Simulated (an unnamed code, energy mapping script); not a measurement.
# EuS in the rock-salt structure: exchange couplings from total energies, part 2 of 3

Aim: the exchange couplings of EuS in the rock-salt structure from the energies of a few collinear orders, and the ordering temperature that they give.

PBE with U = 6 eV on Eu f, ortho-atomic projectors; plane waves, U on orthogonalised atomic orbitals unless named otherwise, collinear spin, no spin–orbit coupling.

So far. Step 4 (Parallel start in cell A (4 atoms)): The run ends ferromagnetic.

### 5. Order 2: compensated +−, cell A of 4 atoms

This order reverses 8 of the 12 neighbours at 4.24 Å, 0 of the 6 neighbours at 6.00 Å and 16 of the 24 neighbours at 7.35 Å, counted for an average magnetic atom.

input.yaml reads:

```yaml
crystal:
  lattice:
    - [0.0, -2.998857262, -2.998857262]
    - [0.0, 2.998857262, -2.998857262]
    - [5.997714524, 0.0, 0.0]
  atoms:
    - { symbol: Eu, position: [0.5, 0.5, 0.5], spin: 7.0 }
    - { symbol: Eu, position: [0.0, 0.0, 0.0], spin: -7.0 }
    - { symbol: S, position: [0.5, 0.5, 0.0] }
    - { symbol: S, position: [0.0, 0.0, 0.5] }
magnetization:
  spin_polarized: true
kpoints:
  mp_grid: { grid: [6, 6, 5] }
hamiltonian:
  xc: pbe
  hubbard:
    sites:
      - { species: Eu, l: f, u_eff: 6.0 }
      - { site: 0, l: f, u_eff: 6.0, starting_ns: [{ spin: up, occupation_matrix: eu1_major }, { spin: down, occupation_matrix: eu1_minor }] }
      - { site: 1, l: f, u_eff: 6.0, starting_ns: [{ spin: up, occupation_matrix: eu1_minor }, { spin: down, occupation_matrix: eu1_major }] }
    projectors: ortho-atomic
    occupation_matrices:
      eu1_major:
        matrix:
          - [0.992, 0.0, 0.0, 0.0, 0.0, 0.0, 0.0]
          - [0.0, 0.994, 0.0, 0.0, 0.0, 0.001, 0.0]
          - [0.0, 0.0, 0.994, 0.0, 0.0, 0.0, -0.001]
          - [0.0, 0.0, 0.0, 0.995, 0.0, 0.0, 0.0]
          - [0.0, 0.0, 0.0, 0.0, 0.995, 0.0, 0.0]
          - [0.0, 0.001, 0.0, 0.0, 0.0, 0.993, 0.0]
          - [0.0, 0.0, -0.001, 0.0, 0.0, 0.0, 0.993]
      eu1_minor:
        matrix:
          - [0.003, 0.0, 0.0, 0.0, 0.0, 0.0, 0.0]
          - [0.0, 0.002, 0.0, 0.0, 0.0, -0.001, 0.0]
          - [0.0, 0.0, 0.002, 0.0, 0.0, 0.0, 0.001]
          - [0.0, 0.0, 0.0, 0.001, 0.0, 0.0, 0.0]
          - [0.0, 0.0, 0.0, 0.0, 0.001, 0.0, 0.0]
          - [0.0, -0.001, 0.0, 0.0, 0.0, 0.002, 0.0]
          - [0.0, 0.0, 0.001, 0.0, 0.0, 0.0, 0.002]
scf:
  occupations: { method: fermi_dirac, width: 0.05 }
output:
  eigenvalues: true
  write_density: true
  write_potential: true
  elf: true
  volumetric_format: npy
```

Run with:

```sh
dft run input.yaml --threads 4 --pin off --max-ram 8192MiB --backend cpu --events-out ev --progress --plain --runs-dir out
```

Numbers of over 12 decimals in the logs are rounded to 6 here.

The program printed:

```text
[...]
Crystal: 4 atoms, lattice volume = 107.877 Å³
Basis set: ecut = 420 eV, 2101 PW (Γ)
Bands: 36, of which v1, the nominal top of the filled ones, is band 23 counted from 1 (22 counted from 0)
Symmetry: 8 space group operations
k-points: 39 of 180
[...]
Starting moments: Σ|m| = 14 μB on 2 of 4 sites
[...]
the translation (0.5, 0.5, 0.5) carries every atom to within crystal.symmetry.tolerance of an atom of its element with the starting moment reversed, but both spin channels are solved: the dense FFT box has an odd point count along it
SCF iter   1: F=—  HF=-19341.789944 eV  |F-HF|=—  |Δ(HF+E_count)|=         —  Δρ=2.50e-1 (↑2.50e-1 ↓2.50e-1)  dr2=6.26e0  dr2_m=6.00e1  M=0.000 μB ∫|m|=14.351 μB  β_m=1.00  ethr=3.10e-3  ⟨swp⟩=6.0  Hψ=11789  notcnv=0  defer=15
[...]
SCF iter  13: F=-19345.121595 eV  HF=-19345.121595 eV  |F-HF|=1.48e-8  |Δ(HF+E_count)|=   1.89e-7  Δρ=2.57e-6 (↑2.10e-6 ↓2.57e-6)  dr2=1.98e-8  dr2_m=1.67e-9  M=-0.000 μB ∫|m|=14.106 μB  ethr=2.17e-10  ⟨swp⟩=16.0  Hψ=17342  notcnv=0
SCF 1 converged in 13 iterations: F = -19345.121595 eV  dr2 = 1.98e-8
[...]
SCF converged after 13 iterations
Magnetization: -0.0000 μB (23.0000 up, 23.0000 down)
Absolute magnetization: 14.1060 μB (∫|ρ↑−ρ↓|, with the PAW one-centre terms)
[...]
Per-site moments (μB) at R_I (Å): [(6.875612, 1.237028620575), (-6.875615, 1.237028620575), (0.022291, 1.237028620575), (-0.022289, 1.237028620575)]
Free energy (F): -19345.121595 eV
[...]
Internal energy: -19345.121595 eV  (E = F + TS)
E sigma→0 (E₀):  -19345.121595 eV
Entropy (-TS):   -0.000000 eV (-0.000 meV/atom)
Fermi energy:    9.142529 eV
[...]
--- Specified on-site occupations, and those of the state reported ---
  electrons in the specified blocks: 13.9380 specified, 13.9430 found
[...]
--- Band table (eV; the first three rows and the last of 78) ---
  k-point 0 ↑: bands = [... 19 lower, 7.9910, 8.4272, 8.5412, 8.5412, 9.7165, 11.1680, 11.6684, 11.6684, ... 9 higher]
  k-point 1 ↑: bands = [... 19 lower, 7.9332, 8.1262, 8.4919, 8.4919, 9.8420, 11.4858, 11.5818, 12.0765, ... 9 higher]
  k-point 2 ↑: bands = [... 19 lower, 7.8310, 7.9397, 8.4355, 8.4355, 10.1573, 10.9758, 12.0820, 12.7063, ... 9 higher]
  k-point 38 ↓: bands = [... 19 lower, 7.8583, 7.8583, 7.8667, 7.9921, 11.5012, 11.5012, 13.2018, 13.2018, ... 9 higher]
Occupation matrices written to <dir>
```

Wall time 8.7 s (4 threads of Arm Neoverse V1, shared host); peak memory 0.63 GiB; 33 s of CPU time.

Spin moment in the sphere by atom:

| atom | spin moment in the sphere (μB) |
| --- | --- |
| Eu1 | 6.88 |
| Eu2 | -6.88 |
| S3 | 0.02 |
| S4 | -0.02 |

The run ends antiferromagnetic, 6.09 meV a magnetic atom above the parallel order of its cell.

Spin density in the ac plane of the conventional cell at fractional y = 0.000, with atoms of Eu and S within 0.2 Å of it.

Ten even steps from '0' (-14 e/Å³) to '9' (15 e/Å³), each cell a mean:
```
13444444444444442
44444444444444444
44444444444444444
44444444444444444
44444444444444444
44444444544444444
44444445555444444
44444456875444444
44444456985544444
44444455665444444
44444445554444444
44444444444444444
44444444444444444
44444444444444444
44444444444444444
34444444444444443
03444444444444441
```
Columns run along a (6.0 Å), rows up along c (6.0 Å), edges of the conventional cell, whose origin can differ from the input's. Atoms in or near the plane, at fractional coordinates: Eu at (0.50, 0.50), Eu at (0.00, 0.00), S at (0.00, 0.50), S at (0.50, 0.00).

ELF in the ac plane of the conventional cell at fractional y = 0.000, with atoms of Eu and S within 0.2 Å of it. It is the smooth field of the valence electrons, not physical close to the nuclei.

Values, 9 rows by 16 columns, each cell a mean:
```
0.54 0.72 0.58 0.18 0.33 0.77 0.82 0.60 0.49 0.75 0.83 0.56 0.15 0.40 0.71 0.63
0.42 0.32 0.15 0.06 0.18 0.49 0.64 0.69 0.70 0.67 0.58 0.32 0.08 0.09 0.25 0.39
0.53 0.50 0.42 0.22 0.07 0.07 0.16 0.26 0.29 0.21 0.11 0.06 0.13 0.34 0.47 0.53
0.67 0.81 0.82 0.53 0.13 0.31 0.65 0.71 0.67 0.71 0.49 0.14 0.31 0.75 0.83 0.73
0.17 0.62 0.84 0.59 0.17 0.49 0.74 0.42 0.23 0.66 0.67 0.24 0.35 0.80 0.78 0.33
0.79 0.83 0.78 0.48 0.11 0.22 0.54 0.68 0.69 0.62 0.37 0.10 0.28 0.69 0.82 0.81
0.36 0.33 0.26 0.14 0.07 0.11 0.18 0.24 0.26 0.21 0.14 0.08 0.09 0.21 0.30 0.35
0.59 0.48 0.25 0.07 0.23 0.61 0.76 0.80 0.80 0.79 0.71 0.41 0.09 0.14 0.39 0.56
0.36 0.69 0.65 0.22 0.34 0.79 0.80 0.44 0.30 0.67 0.84 0.58 0.17 0.46 0.74 0.50
```
Columns run along a (6.0 Å), rows up along c (6.0 Å), edges of the conventional cell, whose origin can differ from the input's. Atoms in or near the plane, at fractional coordinates: Eu at (0.50, 0.50), Eu at (0.00, 0.00), S at (0.00, 0.50), S at (0.50, 0.00).

### 6. Run 3 (parallel; cell B, 4 atoms)

The parallel order again, as the reference for this cell.

This run holds the same structure in another cell (c 5.998 → 7.346 Å, α 90.0 → 73.2°, β 90.0 → 73.2°, γ 90.0 → 60.0°).

input.yaml, as its differences from that of step 5:

```diff
@@ -3,9 +3,9 @@
     - [0.0, -2.998857262, -2.998857262]
-    - [0.0, 2.998857262, -2.998857262]
-    - [5.997714524, 0.0, 0.0]
+    - [-2.998857262, 0.0, -2.998857262]
+    - [2.998857262, 2.998857262, -5.997714524]
   atoms:
     - { symbol: Eu, position: [0.5, 0.5, 0.5], spin: 7.0 }
-    - { symbol: Eu, position: [0.0, 0.0, 0.0], spin: -7.0 }
-    - { symbol: S, position: [0.5, 0.5, 0.0] }
-    - { symbol: S, position: [0.0, 0.0, 0.5] }
+    - { symbol: Eu, position: [0.0, 0.0, 0.0], spin: 7.0 }
+    - { symbol: S, position: [0.75, 0.75, 0.75] }
+    - { symbol: S, position: [0.25, 0.25, 0.25] }
 magnetization:
@@ -13,3 +13,3 @@
 kpoints:
-  mp_grid: { grid: [6, 6, 5] }
+  mp_grid: { grid: [7, 7, 7] }
 hamiltonian:
@@ -20,3 +20,3 @@
       - { site: 0, l: f, u_eff: 6.0, starting_ns: [{ spin: up, occupation_matrix: eu1_major }, { spin: down, occupation_matrix: eu1_minor }] }
-      - { site: 1, l: f, u_eff: 6.0, starting_ns: [{ spin: up, occupation_matrix: eu1_minor }, { spin: down, occupation_matrix: eu1_major }] }
+      - { site: 1, l: f, u_eff: 6.0, starting_ns: [{ spin: up, occupation_matrix: eu1_major }, { spin: down, occupation_matrix: eu1_minor }] }
     projectors: ortho-atomic
@@ -45,5 +45 @@
   eigenvalues: true
-  write_density: true
-  write_potential: true
-  elf: true
-  volumetric_format: npy
```

The program printed:

```text
[...]
Crystal: 4 atoms, lattice volume = 107.877 Å³
Basis set: ecut = 420 eV, 2123 PW (Γ)
Bands: 36, of which v1, the nominal top of the filled ones, is band 23 counted from 1 (22 counted from 0)
Symmetry: 8 space group operations
k-points: 100 of 343
[...]
Starting moments: Σ|m| = 14 μB on 2 of 4 sites
[...]
k-point 0 ↑: bands = [... 19 lower, 7.7162, 7.8180, 7.8180, 7.8494, 7.8513, 7.8515, 7.8515, 7.8564, ... 9 higher]
  k-point 1 ↑: bands = [... 19 lower, 7.7232, 7.8382, 7.8382, 7.8439, 7.8439, 7.8516, 7.8561, 7.8573, ... 9 higher]
  k-point 2 ↑: bands = [... 19 lower, 7.7415, 7.8231, 7.8231, 7.8524, 7.8554, 7.8896, 7.9045, 7.9045, ... 9 higher]
  k-point 99 ↓: bands = [... 19 lower, 13.8705, 14.4200, 14.7042, 15.2235, 15.6901, 15.8732, 16.0142, 16.3945, ... 9 higher]
Occupation matrices written to <dir>
[key lines of the parts left out:]
SCF converged after 12 iterations
Magnetization: 14.0000 μB (30.0000 up, 16.0000 down)
Free energy (F): -19345.134264 eV
Fermi energy:    9.149472 eV
```

Elapsed: 23 s, on 4 threads; peak memory 0.92 GiB.

The run ends ferromagnetic. For each magnetic atom its energy differs from the parallel run of the first cell by -0.25 meV, an error that one common reference would have brought in.

### 7. Run 4 (compensated +−; cell B, 4 atoms)

This order reverses 6 of the 12 neighbours at 4.24 Å, 6 of the 6 neighbours at 6.00 Å and 12 of the 24 neighbours at 7.35 Å, counted for an average magnetic atom.

input.yaml, as its differences from that of step 6:

```diff
@@ -7,3 +7,3 @@
     - { symbol: Eu, position: [0.5, 0.5, 0.5], spin: 7.0 }
-    - { symbol: Eu, position: [0.0, 0.0, 0.0], spin: 7.0 }
+    - { symbol: Eu, position: [0.0, 0.0, 0.0], spin: -7.0 }
     - { symbol: S, position: [0.75, 0.75, 0.75] }
@@ -20,3 +20,3 @@
       - { site: 0, l: f, u_eff: 6.0, starting_ns: [{ spin: up, occupation_matrix: eu1_major }, { spin: down, occupation_matrix: eu1_minor }] }
-      - { site: 1, l: f, u_eff: 6.0, starting_ns: [{ spin: up, occupation_matrix: eu1_major }, { spin: down, occupation_matrix: eu1_minor }] }
+      - { site: 1, l: f, u_eff: 6.0, starting_ns: [{ spin: up, occupation_matrix: eu1_minor }, { spin: down, occupation_matrix: eu1_major }] }
     projectors: ortho-atomic
```

The program printed:

```text
[...]
Crystal: 4 atoms, lattice volume = 107.877 Å³
Basis set: ecut = 420 eV, 2123 PW (Γ)
Bands: 36, of which v1, the nominal top of the filled ones, is band 23 counted from 1 (22 counted from 0)
Symmetry: 4 space group operations
k-points: 100 of 343
[...]
Starting moments: Σ|m| = 14 μB on 2 of 4 sites
[...]
k-point 1 ↑: bands = [... 19 lower, 7.8739, 8.3165, 8.3833, 8.3833, 11.4013, 11.7032, 11.7405, 11.7405, ... 9 higher]
  k-point 2 ↑: bands = [... 19 lower, 7.8740, 8.1539, 8.2619, 8.2619, 11.5735, 11.9684, 11.9684, 12.1417, ... 9 higher]
  k-point 99 ↓: bands = [... 19 lower, 7.8298, 7.8366, 7.9210, 7.9791, 11.3110, 12.1733, 13.2617, 13.5280, ... 9 higher]
Occupation matrices written to <dir>
[key lines of the parts left out:]
SCF converged after 12 iterations
Magnetization: 0.0000 μB (23.0000 up, 23.0000 down)
Free energy (F): -19345.127323 eV
Fermi energy:    9.122312 eV
```

Elapsed: 9.9 s, on 4 threads; peak memory 0.9 GiB.

The run ends antiferromagnetic, 3.47 meV a magnetic atom above the parallel order of its cell.

### 8. Order 5: parallel, cell C of 6 atoms

The parallel order again, as the reference for this cell.

input.yaml, as its differences from that of step 7:

```diff
@@ -3,9 +3,11 @@
     - [0.0, -2.998857262, -2.998857262]
-    - [-2.998857262, 0.0, -2.998857262]
-    - [2.998857262, 2.998857262, -5.997714524]
+    - [-5.997714524, 0.0, 0.0]
+    - [2.998857262, 5.997714524, -2.998857262]
   atoms:
-    - { symbol: Eu, position: [0.5, 0.5, 0.5], spin: 7.0 }
-    - { symbol: Eu, position: [0.0, 0.0, 0.0], spin: -7.0 }
-    - { symbol: S, position: [0.75, 0.75, 0.75] }
-    - { symbol: S, position: [0.25, 0.25, 0.25] }
+    - { symbol: Eu, position: [0.666666667, 0.666666667, 0.333333333], spin: 7.0 }
+    - { symbol: Eu, position: [0.333333333, 0.333333333, 0.666666667], spin: 7.0 }
+    - { symbol: Eu, position: [0.0, 0.0, 0.0], spin: 7.0 }
+    - { symbol: S, position: [0.666666667, 0.166666667, 0.333333333] }
+    - { symbol: S, position: [0.333333333, 0.833333333, 0.666666667] }
+    - { symbol: S, position: [0.0, 0.5, 0.0] }
 magnetization:
@@ -20,3 +22,4 @@
       - { site: 0, l: f, u_eff: 6.0, starting_ns: [{ spin: up, occupation_matrix: eu1_major }, { spin: down, occupation_matrix: eu1_minor }] }
-      - { site: 1, l: f, u_eff: 6.0, starting_ns: [{ spin: up, occupation_matrix: eu1_minor }, { spin: down, occupation_matrix: eu1_major }] }
+      - { site: 1, l: f, u_eff: 6.0, starting_ns: [{ spin: up, occupation_matrix: eu1_major }, { spin: down, occupation_matrix: eu1_minor }] }
+      - { site: 2, l: f, u_eff: 6.0, starting_ns: [{ spin: up, occupation_matrix: eu1_major }, { spin: down, occupation_matrix: eu1_minor }] }
     projectors: ortho-atomic
```

The program printed:

```text
[...]
Crystal: 6 atoms, lattice volume = 161.815 Å³
Basis set: ecut = 420 eV, 3193 PW (Γ)
Bands: 54, of which v1, the nominal top of the filled ones, is band 35 counted from 1 (34 counted from 0)
Symmetry: 12 space group operations
k-points: 100 of 343
[...]
Starting moments: Σ|m| = 21 μB on 3 of 6 sites
[...]
k-point 0 ↑: bands = [... 31 lower, 7.8096, 7.8096, 7.8154, 7.8154, 7.8464, 7.8464, 7.8512, 7.8512, ... 15 higher]
  k-point 1 ↑: bands = [... 31 lower, 7.8027, 7.8176, 7.8270, 7.8408, 7.8409, 7.8449, 7.8501, 7.8682, ... 15 higher]
  k-point 2 ↑: bands = [... 31 lower, 7.7977, 7.8133, 7.8211, 7.8262, 7.8278, 7.8468, 7.8826, 7.8955, ... 15 higher]
  k-point 99 ↓: bands = [... 31 lower, 14.6746, 14.7176, 15.1527, 15.2131, 15.3325, 15.7906, 16.0998, 16.2274, ... 15 higher]
Occupation matrices written to <dir>
[key lines of the parts left out:]
SCF converged after 12 iterations
Magnetization: 21.0000 μB (45.0000 up, 24.0000 down)
Free energy (F): -29017.701754 eV
Fermi energy:    9.150005 eV
```

The job ended after 62 s (4 threads; peak memory 1.6 GiB; 3.4 min of CPU time).

The run ends ferromagnetic. For each magnetic atom its energy differs from the parallel run of the first cell by -0.37 meV, an error that one common reference would have brought in.

### 9. Order 6: uncompensated ++−, cell C of 6 atoms

This order reverses 6.67 of the 12 neighbours at 4.24 Å, 2.67 of the 6 neighbours at 6.00 Å and 8 of the 24 neighbours at 7.35 Å, counted for an average magnetic atom.

input.yaml, as its differences from that of step 8:

```diff
@@ -8,3 +8,3 @@
     - { symbol: Eu, position: [0.333333333, 0.333333333, 0.666666667], spin: 7.0 }
-    - { symbol: Eu, position: [0.0, 0.0, 0.0], spin: 7.0 }
+    - { symbol: Eu, position: [0.0, 0.0, 0.0], spin: -7.0 }
     - { symbol: S, position: [0.666666667, 0.166666667, 0.333333333] }
@@ -23,3 +23,3 @@
       - { site: 1, l: f, u_eff: 6.0, starting_ns: [{ spin: up, occupation_matrix: eu1_major }, { spin: down, occupation_matrix: eu1_minor }] }
-      - { site: 2, l: f, u_eff: 6.0, starting_ns: [{ spin: up, occupation_matrix: eu1_major }, { spin: down, occupation_matrix: eu1_minor }] }
+      - { site: 2, l: f, u_eff: 6.0, starting_ns: [{ spin: up, occupation_matrix: eu1_minor }, { spin: down, occupation_matrix: eu1_major }] }
     projectors: ortho-atomic
```

The program printed:

```text
[...]
Crystal: 6 atoms, lattice volume = 161.815 Å³
Basis set: ecut = 420 eV, 3193 PW (Γ)
Bands: 54, of which v1, the nominal top of the filled ones, is band 35 counted from 1 (34 counted from 0)
Symmetry: 4 space group operations
k-points: 100 of 343
[...]
Starting moments: Σ|m| = 21 μB on 3 of 6 sites
[...]
k-point 0 ↑: bands = [... 31 lower, 7.8418, 7.8605, 7.8897, 7.9701, 8.5472, 8.5497, 8.5614, 11.1070, ... 15 higher]
  k-point 1 ↑: bands = [... 31 lower, 7.8685, 7.8693, 7.8850, 8.0064, 8.3966, 8.4651, 8.4996, 10.9225, ... 15 higher]
  k-point 2 ↑: bands = [... 31 lower, 7.8792, 7.9035, 7.9717, 8.0780, 8.1885, 8.2921, 8.3786, 10.2046, ... 15 higher]
  k-point 99 ↓: bands = [... 31 lower, 11.8269, 12.3237, 12.9157, 13.0766, 13.5129, 13.7496, 14.1666, 14.2258, ... 15 higher]
Occupation matrices written to <dir>
[key lines of the parts left out:]
SCF converged after 13 iterations
Magnetization: 7.0000 μB (38.0000 up, 31.0000 down)
Free energy (F): -29017.687789 eV
Fermi energy:    9.134384 eV
```

Wall time 55 s (4 threads); peak memory 1.7 GiB; 3.5 min of CPU time.

The run ends ferrimagnetic, 4.65 meV a magnetic atom above the parallel order of its cell.

### 10. Run 7 (parallel; cell D, 6 atoms)

The parallel order again, as the reference for this cell.

This run holds the same structure in another cell (b 5.998 → 4.241 Å, c 7.346 → 10.388 Å, α 114.1 → 90.0°, β 106.8 → 90.0°, γ 90.0 → 120.0°).

input.yaml reads:

```yaml
crystal:
  lattice:
    - [0.0, 2.998857262, 2.998857262]
    - [-2.998857262, 0.0, -2.998857262]
    - [-5.997714524, -5.997714524, 5.997714524]
  atoms:
    - { symbol: Eu, position: [0.0, 0.0, 0.0], spin: 7.0 }
    - { symbol: Eu, position: [0.333333333, 0.666666667, 0.666666667], spin: 7.0 }
    - { symbol: Eu, position: [0.666666667, 0.333333333, 0.333333333], spin: 7.0 }
    - { symbol: S, position: [0.666666667, 0.333333333, 0.833333333] }
    - { symbol: S, position: [0.0, 0.0, 0.5] }
    - { symbol: S, position: [0.333333333, 0.666666667, 0.166666667] }
magnetization:
  spin_polarized: true
kpoints:
  mp_grid: { grid: [7, 7, 3] }
hamiltonian:
  xc: pbe
  hubbard:
    sites:
      - { species: Eu, l: f, u_eff: 6.0 }
      - { site: 0, l: f, u_eff: 6.0, starting_ns: [{ spin: up, occupation_matrix: eu1_major }, { spin: down, occupation_matrix: eu1_minor }] }
      - { site: 1, l: f, u_eff: 6.0, starting_ns: [{ spin: up, occupation_matrix: eu1_major }, { spin: down, occupation_matrix: eu1_minor }] }
      - { site: 2, l: f, u_eff: 6.0, starting_ns: [{ spin: up, occupation_matrix: eu1_major }, { spin: down, occupation_matrix: eu1_minor }] }
    projectors: ortho-atomic
    occupation_matrices:
      eu1_major:
        matrix:
          - [0.992, 0.0, 0.0, 0.0, 0.0, 0.0, 0.0]
          - [0.0, 0.994, 0.0, 0.0, 0.0, 0.001, 0.0]
          - [0.0, 0.0, 0.994, 0.0, 0.0, 0.0, -0.001]
          - [0.0, 0.0, 0.0, 0.995, 0.0, 0.0, 0.0]
          - [0.0, 0.0, 0.0, 0.0, 0.995, 0.0, 0.0]
          - [0.0, 0.001, 0.0, 0.0, 0.0, 0.993, 0.0]
          - [0.0, 0.0, -0.001, 0.0, 0.0, 0.0, 0.993]
      eu1_minor:
        matrix:
          - [0.003, 0.0, 0.0, 0.0, 0.0, 0.0, 0.0]
          - [0.0, 0.002, 0.0, 0.0, 0.0, -0.001, 0.0]
          - [0.0, 0.0, 0.002, 0.0, 0.0, 0.0, 0.001]
          - [0.0, 0.0, 0.0, 0.001, 0.0, 0.0, 0.0]
          - [0.0, 0.0, 0.0, 0.0, 0.001, 0.0, 0.0]
          - [0.0, -0.001, 0.0, 0.0, 0.0, 0.002, 0.0]
          - [0.0, 0.0, 0.001, 0.0, 0.0, 0.0, 0.002]
scf:
  occupations: { method: fermi_dirac, width: 0.05 }
output:
  eigenvalues: true
```

The program printed:

```text
[...]
Crystal: 6 atoms, lattice volume = 161.815 Å³
Basis set: ecut = 420 eV, 3185 PW (Γ)
Bands: 54, of which v1, the nominal top of the filled ones, is band 35 counted from 1 (34 counted from 0)
Symmetry: 12 space group operations
k-points: 44 of 147
[...]
Starting moments: Σ|m| = 21 μB on 3 of 6 sites
[...]
k-point 0 ↑: bands = [... 31 lower, 7.8514, 7.8516, 7.8516, 7.8552, 7.8552, 7.9092, 7.9092, 7.9389, ... 15 higher]
  k-point 1 ↑: bands = [... 31 lower, 7.8302, 7.8302, 7.8337, 7.8337, 7.8521, 7.8535, 7.8541, 7.8563, ... 15 higher]
  k-point 2 ↑: bands = [... 31 lower, 7.8246, 7.8297, 7.8318, 7.8343, 7.8496, 7.8501, 7.8966, 7.9057, ... 15 higher]
  k-point 43 ↓: bands = [... 31 lower, 14.4477, 14.6315, 15.2469, 15.2544, 15.7390, 15.7776, 15.8318, 15.9113, ... 15 higher]
Occupation matrices written to <dir>
[key lines of the parts left out:]
SCF converged after 12 iterations
Magnetization: 21.0000 μB (45.0000 up, 24.0000 down)
Free energy (F): -29017.701455 eV
Fermi energy:    9.167613 eV
```

The job ended after 28 s (4 threads; peak memory 0.99 GiB).

The run ends ferromagnetic. For each magnetic atom its energy differs from the parallel run of the first cell by -0.27 meV, an error that one common reference would have brought in.

[end of part 2 of 3]

[Logs and program files are shortened in this print: banners, set-up blocks, solver, clock and traceback lines can be left out without a mark of their own.]

[Logs are printed without paths, hosts, clocks, repeated set-up lines and the standing remarks that a program may print on its own settings, such as how far it seeks lower states.]

[Hosts, paths, dates, database ids (printed as entryN), source tags and the programs' standing remarks are cut or masked in the printed files.]

[Where a cell is said to come from a database of computed structures, the database is the Materials Project.]
